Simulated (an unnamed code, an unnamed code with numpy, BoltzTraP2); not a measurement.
# Strain and the band edges of KRbBr2 (invented, CuAu-ordered zincblende type), part 2 of 2

Aim: how do the band edges of KRbBr2 (invented, CuAu-ordered zincblende type) move and split under small strains? The cell was relaxed beforehand at this level; its volume lies 2.6 % under that of the starting entry.

unnamed code; DFT PBEsol, scalar-relativistic, plane waves, PAW.

So far. Step 5 (Strained cell: uniform, -0.5 %): The pressure is 0.15 GPa.

## Step 9: Strained cell: along z, -0.5 %

The opposite sign, so that central differences cancel the even orders.

The cell differs from the one that the last finished run ended in (c 7.513 → 7.438 Å).

input.yaml

```yaml
crystal:
  lattice:
    - [5.2855442021, 0.0, 0.0]
    - [0.0, 5.2855442021, 0.0]
    - [0.0, 0.0, 7.4380681808]
  atoms:
    - { symbol: K, position: [0.0, 0.0, 0.0] }
    - { symbol: Rb, position: [0.5, 0.5, 0.5] }
    - { symbol: Br, position: [0.0, 0.5, 0.2360226782] }
    - { symbol: Br, position: [0.5, 0.0, 0.7639773218] }
kpoints:
  mp_grid: { grid: [4, 4, 4] }
hamiltonian:
  xc: pbesol
scf:
  occupations: { method: gaussian, width: 0.01 }
  n_extra_bands: 7
output:
  forces: true
  stress: true
  eigenvalues: true
  eigenstates: { kpoints: [[0.0, 0.0, 0.0], [0.5, 0.5, 0.0]] }
  write_potential: true
  volumetric_format: npy
relax:
  adjacent_minimum: "off"
  f_tol: 0.002
  max_steps: 30
```

Started as:

```console
dft run input.yaml --threads 2 --pin off --max-ram 5120MiB --backend cpu --events-out ev --progress --plain --runs-dir out
```

Numbers of over 12 decimals in the logs are rounded to 6 here.

Log:

```text
[...]
Crystal: 4 atoms, lattice volume = 207.797 Å³
Basis set: ecut = 420 eV, 4113 PW (Γ), exchange–correlation on 72×72×100 points (8 copies of the dense FFT grid, shifted against one another)
Bands: 23, of which v1, the nominal top of the filled ones, is band 16 counted from 1 (15 counted from 0)
Symmetry: 8 space group operations
[...]
k-point 17: bands = [... 12 lower, -1.1718, -1.0903, -0.9578, -0.9578, 5.3218, 5.3218, 5.8167, 6.2849, ... 3 higher]
--- Relaxed structure (2 steps of the walk, 2 accepted, 0 SCFs on fresh bases) ---
  F+E_penalty+E_count = -10212.47279932 eV   max|allowed force component| = 1.037e-3 eV/Å
  atoms:
    - { symbol: K, position: [0, 0.0, 0.0] }
    - { symbol: Rb, position: [0.5, 0.5, 0.500000] }
    - { symbol: Br, position: [0, 0.5, 0.235898] }
    - { symbol: Br, position: [0.5, 0.0, 0.764102] }
[key lines of the parts left out:]
SCF converged after 4 iterations
Free energy (F): -10212.472799 eV
Fermi energy:    1.209870 eV
P = ⅓ Tr σ = 0.0472 GPa (0.472 kbar)
```

Wall time 9.6 s (2 threads of Arm Neoverse V1, shared host); peak memory 0.41 GiB.

From the run's Fermi level; bands 1 to 16 are filled. Levels at the listed points:

```
 k1   k2  k3  band 14 (eV)  band 15 (eV)  band 16 (eV)  band 17 (eV)  band 18 (eV)  band 19 (eV)
  0    0   0        -2.223         -2.16         -2.16         2.084         3.917         4.808
0.5  0.5   0        -2.166        -2.166        -2.084         3.935         3.935         4.597
```

## Step 10: Deformation potentials

Levels of different cells share no zero. Differences between bands need none; single edges are taken against the potential at the nuclei and a deep semicore band.

This step: DFT PBEsol, scalar-relativistic, plane waves, PAW (unnamed code with numpy post-processing).

This step gave:

- modulus for uniform scaling (Voigt): 9.4 GPa
- conduction volume potential: 1.387 eV, from the deepest semicore band
- valence volume potential: 2.433 eV, from the deepest semicore band
- longitudinal constants: 11.6, 11.6, 9.8 GPa, along x, y and z of the run's Cartesian frame, ions relaxed
- effective acoustic potentials: 1.35, 2.36 eV, electrons and holes, as the scattering model takes them: the volume part, with a shear part where a uniaxial potential or b and d were obtained; below cubic symmetry the r.m.s. over the strain directions that were run, each counted once
- bulk modulus: 9.4 GPa
- volume deformation potential of the gap: -1.046 eV, dE_gap/dlnV
- pressure coefficient of the gap: 110.5 meV/GPa

Central differences at +-0.005; hydro per unit volume strain; mean over a degenerate set; potential at the nuclei: smooth potential under a Gaussian of 0.2 Å, mean over atoms; neither reference gives absolute potentials. Deformation, by row:

```
strain        band  point  kx (Å⁻¹)  ky (Å⁻¹)  kz (Å⁻¹)  dE/d(strain), from the electrostatic potential at the nuclei (eV)  the same from the deepest semicore band (eV)  lowest branch less the mean (eV)  highest branch less the mean (eV)
 hydro  conduction      Γ         0         0         0                                                              0.119                                         1.387                                 -                                  -
 hydro     valence      M    -0.594    -0.594         0                                                              1.165                                         2.433                                 -                                  -
    xx  conduction      Γ         0         0         0                                                              0.127                                         1.496                                 -                                  -
    xx     valence      M    -0.594    -0.594         0                                                              1.253                                         2.622                                 -                                  -
    zz  conduction      Γ         0         0         0                                                              0.105                                         1.177                                 -                                  -
    zz     valence      M    -0.594    -0.594         0                                                              0.991                                         2.063                                 -                                  -
```

One per cent more volume, by uniform scaling, moves the gap of 4.16 eV by -10 meV.

## Step 11: Results

```json
{
 "modulus for uniform scaling (Voigt)": "9.4 GPa",
 "conduction volume potential": "1.387 eV, from the deepest semicore band",
 "valence volume potential": "2.433 eV, from the deepest semicore band",
 "longitudinal constants": "11.6, 11.6, 9.8 GPa, along x, y and z of the run's Cartesian frame, ions relaxed",
 "effective acoustic potentials": "1.35, 2.36 eV, electrons and holes, as the scattering model takes them: the volume part, with a shear part where a uniaxial potential or b and d were obtained; below cubic symmetry the r.m.s. over the strain directions that were run, each counted once",
 "bulk modulus": "9.4 GPa",
 "volume deformation potential of the gap": "-1.046 eV, dE_gap/dlnV",
 "pressure coefficient of the gap": "110.5 meV/GPa"
}
```

In words: The gap changes by -1.05 eV per unit of uniform volume strain, and by 110 meV per GPa of hydrostatic pressure. Uniform shrinking of the cell opens the gap. Differences between bands need no reference. Shifts of a single edge depend on the reference, and neither one used here is absolute. Spin–orbit coupling is left out, which can shift and split bands of the heavier elements. The structure was built on a prototype and is not known to exist; its stability against other structures was not tested.

[Launcher and loader lines and one remark on files are left out of these logs.]

[Logs are printed without paths, hosts, clocks, repeated set-up lines and the standing remarks that a program may print on its own settings, such as how far it seeks lower states.]

[Hosts, paths, dates, database ids (printed as entryN), source tags and the programs' standing remarks are cut or masked in the printed files.]
